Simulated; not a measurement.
# Os chain started as a zigzag, moments started antiparallel: one chain at several levels of theory, part 2 of 2

How many channels does the Os chain started as a zigzag, moments started antiparallel carry, and how sure is the answer?

DFT PBE, plane waves, PAW; relaxation of a chain's period (the session's first sound run).

So far, conductance of the lead as this run defines it (G₀): step 3 (the wire at its relaxed period, level PBE, cutoff 420 eV) 3.00; step 5 (the perfect wire, level RPBE, cutoff 420 eV) 3.00; step 7 (bands of the perfect wire, level PBEsol, cutoff 420 eV) 3.00; step 9 (bands of the perfect wire, level r2SCAN, cutoff 500 eV) 2.50. Also absolute moment (μB): step 8 (the relaxed wire, cutoff 500 eV) 1.06.

**10. The series together**

Times are for 4 threads of Arm Neoverse V2, shared host. The runs compared:

```csv
no.,level,conductance of the lead as this run defines it (G₀),absolute moment (μB),time,memory (GiB)
1,PBE,3.000,0,29 s,0.7
2,RPBE,3.000,0,25 s,0.68
3,PBEsol,3.000,0,29 s,0.67
4,r2SCAN,2.500,1.143,48 s,1.0
```

**11. Relaxing the period, cutoff 1006.82 eV**

This step: DFT PBE, plane waves, norm-conserving; relaxation of a chain's period.

The same functional on other atomic datasets tests how far the result hangs on the treatment of the cores. Against the first PBE run of this kind, the cutoff is 1006.82 eV against 420.

Input file input.yaml:

```yaml
crystal:
  lattice:
    - [9.0, 0.0, 0.0]
    - [0.0, 7.5, 0.0]
    - [0.0, 0.0, 4.8314892281]
  atoms:
    - { symbol: Os, position: [0.428640322, 0.5, 0.0], spin: 1.5 }
    - { symbol: Os, position: [0.571359678, 0.5, 0.5], spin: -1.5 }
magnetization:
  spin_polarized: true
kpoints:
  mp_grid: { grid: [1, 1, 17] }
scf:
  occupations: { method: fermi_dirac, width: 0.05 }
hamiltonian:
  xc: pbe
  pseudopotentials: { kind: nc }
relax:
  cell: { fix: [a, b, alpha, beta, gamma] }
  max_steps: 60
```

On the command line:

```bash
dft run input.yaml --threads 4 --pin off --max-ram 8192MiB --backend cpu --events-out ev --progress --plain --runs-dir out
```

Elapsed: 2.9 min, on 4 threads of Arm Neoverse V2, shared host; peak memory 1.4 GiB.

The cell's length comes to 3.735 Å, +0.0 % against the first run, with no moment. That is -23 % against the start, more than a small adjustment.

**12. The relaxed wire**

This step: DFT PBE, plane waves, PAW; relaxation of a chain's period.

No moment formed, so a run without spin should agree; this checks it and saves time.

input.yaml, the sections that differ from step 11:

```yaml
crystal:
  lattice:
    - [9.0, 0.0, 0.0]
    - [0.0, 7.5, 0.0]
    - [0.0, 0.0, 4.8314892281]
  atoms:
    - { symbol: Os, position: [0.428640322, 0.5, 0.0] }
    - { symbol: Os, position: [0.571359678, 0.5, 0.5] }
hamiltonian:
  xc: pbe
# kpoints, scf, relax: as in step 11
# magnetization: removed
```

It took 9.2 s on 4 threads; peak memory 0.54 GiB.

The cell's length comes to 3.733 Å, -0.0 % against the first run, with spin left out. That is -23 % against the start, more than a small adjustment.

**13. Side by side**

Times are for 4 threads of Arm Neoverse V2, shared host. The series side by side:

```csv
no.,level,cell length along the wire (Å),absolute moment (μB),time,memory (GiB)
1,PBE,3.733,0,49 s,0.61
2,RPBE,3.751,0,40 s,0.62
3,PBEsol,3.697,0,42 s,0.62
4,r2SCAN,3.690,1.060,3.9 min,1.2
5,"PBE, NC files",3.735,0,2.9 min,1.4
6,"PBE, no spin",3.733,0,9.2 s,0.54
```

**14. Two-component spinors**

This step: DFT PBE, plane waves, fully relativistic PAW; channels of a perfect chain with spin-orbit coupling.

Spin-orbit coupling mixes the spins and splits bands that cross or touch without it, so it can open or close channels. Fully relativistic datasets take the place of the scalar ones. The window is narrow, since spinor matrices are twice as large.

Input file input.yaml:

```yaml
crystal:
  lattice:
    - [9.0, 0.0, 0.0]
    - [0.0, 7.5, 0.0]
    - [0.0, 0.0, 3.733289844]
  atoms:
    - { symbol: Os, position: [0.431632345, 0.5, 0.0] }
    - { symbol: Os, position: [0.568367655, 0.5, 0.5] }
kpoints:
  mp_grid: { grid: [1, 1, 22] }
  band_path: { path: ["Γ", Z], npoints: 60 }
scf:
  occupations: { method: fermi_dirac, width: 0.05 }
hamiltonian:
  xc: pbe
  pseudopotentials: { kind: paw_fr }
output:
  transmission:
    e_range: [-0.42, 0.42]
    de: 0.035
    kmesh: [1, 1]
    reduced_basis: false
    leads: [[0, 0]]
magnetization:
  noncollinear: true
  spin_orbit: true
```

Wall time 10 min (4 threads); peak memory 5.5 GiB.

Numbers from this step:

```
energy at zero smearing                                    : -22819.8219 eV
conductance of the lead as this run defines it             : 2.688 G₀
channels at the energy nearest the Fermi level, both spins : 6
```

Open channels of the lead, both spins against energy, zero at the Fermi level:

energy (eV), open channels of the lead, both spins and a bar from the least value:
```
   -0.420       6.00 ##############################
   -0.385       6.00 ##############################
   -0.350       6.00 ##############################
   -0.315       6.00 ##############################
   -0.280       6.00 ##############################
   -0.245       2.00 
   -0.210       2.00 
   -0.175       2.00 
   -0.140       2.00 
   -0.105       2.00 
   -0.070       2.00 
   -0.035       6.00 ##############################
    0.000       6.00 ##############################
    0.035       6.00 ##############################
    0.070       6.00 ##############################
    0.105       6.00 ##############################
    0.140       6.00 ##############################
    0.175       6.00 ##############################
    0.210       4.00 ###############
    0.245       4.00 ###############
    0.280       4.00 ###############
    0.315       4.00 ###############
    0.350       4.00 ###############
    0.385       4.00 ###############
    0.420       4.00 ###############
```

The slowest values at each energy, most degenerate partners merged, listed up to 1.5 1/Å. Table of Im kz of the slowest decaying states by energy, zero at the Fermi level:

```csv
energy (eV),decay 1 (Å⁻¹),decay 2 (Å⁻¹),decay 3 (Å⁻¹),decay 4 (Å⁻¹)
-0.420,0.309,0.407,0.596,0.945
-0.385,0.310,0.398,0.594,0.940
-0.350,0.310,0.388,0.591,0.936
-0.280,0.312,0.368,0.585,0.926
-0.245,0.0362,0.312,0.358,0.581
-0.210,0.0491,0.313,0.347,0.578
-0.175,0.0548,0.313,0.336,0.575
-0.140,0.0551,0.313,0.325,0.571
-0.070,0.0364,0.301,0.314,0.564
-0.035,0.288,0.314,0.560,0.891
0.000,0.274,0.314,0.556,0.886
0.035,0.258,0.314,0.553,0.881
0.070,0.241,0.314,0.549,0.876
0.140,0.196,0.313,0.541,0.866
0.175,0.154,0.313,0.537,0.861
0.210,0.107,0.313,0.532,0.856
0.245,0.138,0.312,0.528,0.851
0.280,0.159,0.312,0.523,0.845
0.350,0.181,0.311,0.514,0.835
0.385,0.187,0.310,0.508,0.830
0.420,0.190,0.309,0.502,0.824
```

The electronic bands at the labelled points (eV, zero at the Fermi level):

```csv
point,band 29,band 30,band 31,band 32,band 33,band 34,band 35,band 36
Γ,-1.11,-1.11,0.18,0.18,0.47,0.47,0.49,0.49
halfway,-1.31,-1.31,-0.33,-0.33,-0.03,-0.03,0.89,0.89
Z,-1.05,-1.05,-1.05,-1.05,0.67,0.67,0.67,0.67
```

At the computed energy nearest the Fermi level there are 6 spinor channels, and the thermal average gives 2.69 G₀.

**15. The same system on other settings**

This step: DFT PBE, plane waves, PAW; channels and complex bands of a perfect chain; changed: hamiltonian.pseudopotentials = {"kind": "paw", "source": "dft"}.

The atoms of the run on the perfect lead (PBE) are kept and the input is varied, to see whether the result depends on it. The ELF is not written this time.

input.yaml, the sections that differ from step 14:

```yaml
hamiltonian:
  xc: pbe
  pseudopotentials: { kind: paw, source: dft }
output:
  transmission:
    e_range: [-2, 2]
    de: 0.035
    kmesh: [1, 1]
    reduced_basis: true
    leads: [[0, 0]]
  dos: { projected: true, e_range: [-6, 4] }
  write_potential: true
  write_density: true
  volumetric_format: npy
# crystal, kpoints, scf: as in step 14
# magnetization: removed
```

Run time: 23 s. Hardware: 4 threads; peak memory 0.67 GiB.

This step gave:

```
energy at zero smearing                        : -22930.1948 eV
conductance of the lead as this run defines it : 3.000 G₀
```

Open channels of the lead, one spin against energy, zero at the Fermi level:

energy (eV), open channels of the lead, one spin and a bar from the least value:
```
   -2.000       3.00 ##############################
   -1.790       2.00 ###############
   -1.615       2.00 ###############
   -1.405       2.00 ###############
   -1.195       2.00 ###############
   -0.985       3.00 ##############################
   -0.810       3.00 ##############################
   -0.600       3.00 ##############################
   -0.390       3.00 ##############################
   -0.215       3.00 ##############################
   -0.005       3.00 ##############################
    0.205       3.00 ##############################
    0.415       2.00 ###############
    0.590       1.00 
    0.800       2.00 ###############
    1.010       3.00 ##############################
    1.185       3.00 ##############################
    1.395       2.00 ###############
    1.605       2.00 ###############
    1.815       2.00 ###############
```

It took 23 s against 29 s for the run it varies, and the conductance is 3.00 G₀ against 3.00 G₀.

The channels at the energy nearest the Fermi level, one spin and conductance of the lead as this run defines it stay within 0.2 % plus 0.001 of the run it varies.

**16. The same system on other settings**

This step: DFT PBE, plane waves, PAW; channels and complex bands of a perfect chain; changed: hamiltonian.hubbard = {"sites": [{"species": "Os", "l": "d", "u_eff": 40.0}]}, scf.max_iter = 100.

The input of the run on the perfect lead (PBE) is made doubtful on purpose. The ELF is not written this time.

Edit input.yaml of step 15 so:

```diff
@@ -13,5 +13,6 @@
   occupations: { method: fermi_dirac, width: 0.05 }
+  max_iter: 100
 hamiltonian:
   xc: pbe
-  pseudopotentials: { kind: paw, source: dft }
+  hubbard: { sites: [{ species: Os, l: d, u_eff: 40.0 }] }
 output:
```

Wall time 0.07 s (4 threads); peak memory 0.08 GiB.

The program refused the input before any cycle.

The program's message: “Error: inconsistent input (output.transmission.reduced_basis, hamiltonian.hubbard): a run with a Hubbard term is solved on all plane waves alone: leave reduced_basis out”

The change that led to it: hamiltonian.hubbard.

**17. Outcome**

| Item | Value |
| --- | --- |
| cell length, PBE | 3.733 Å |
| cell length, RPBE | 3.751 Å |
| cell length, PBEsol | 3.697 Å |
| cell length, r2SCAN | 3.690 Å |
| cell length, PBE, NC files | 3.735 Å |
| cell length, PBE, no spin | 3.733 Å |
| conductance, PBE | 3.00 G₀ |
| conductance, RPBE | 3.00 G₀ |
| conductance, PBEsol | 3.00 G₀ |
| conductance, r2SCAN | 2.50 G₀ |
| absolute moment, r2SCAN | 1.14 μB |
| conductance, with spin-orbit coupling | 2.69 G₀ |

Under PBE the cell's length is 3.73 Å, no moment survives, and it is a metal with 3 channels a spin next to the Fermi level, 3.00 G₀ at 300 K (2.50 to 3.00 over the functionals). The cell's length spans 1.7 % over the functionals, shortest under r2SCAN and longest under RPBE. A perfect wire passes every open channel, so the conductance counts half a G₀ for each forward-moving state at the Fermi level, spin by spin. The functionals disagree on magnetism: the relaxation keeps a moment under r2SCAN (1.06 μB) and loses it under PBE, RPBE and PBEsol. At the relaxed period it forms two rows 1.23 Å apart, with 2.24 Å between atoms of unlike rows and 3.73 Å along a row: a zigzag. Spin-orbit coupling moves the conductance from 3.00 G₀ to 2.69 G₀. Transport is coherent and elastic here: the atoms are frozen, so scattering by vibrations plays no part. No search over magnetic orders was made; another may lie lower.

[Logs are printed without paths, hosts, clocks, repeated set-up lines and the standing remarks that a program may print on its own settings, such as how far it seeks lower states.]

[Hosts, paths, dates, database ids (printed as entryN), source tags and the programs' standing remarks are cut or masked in the printed files.]
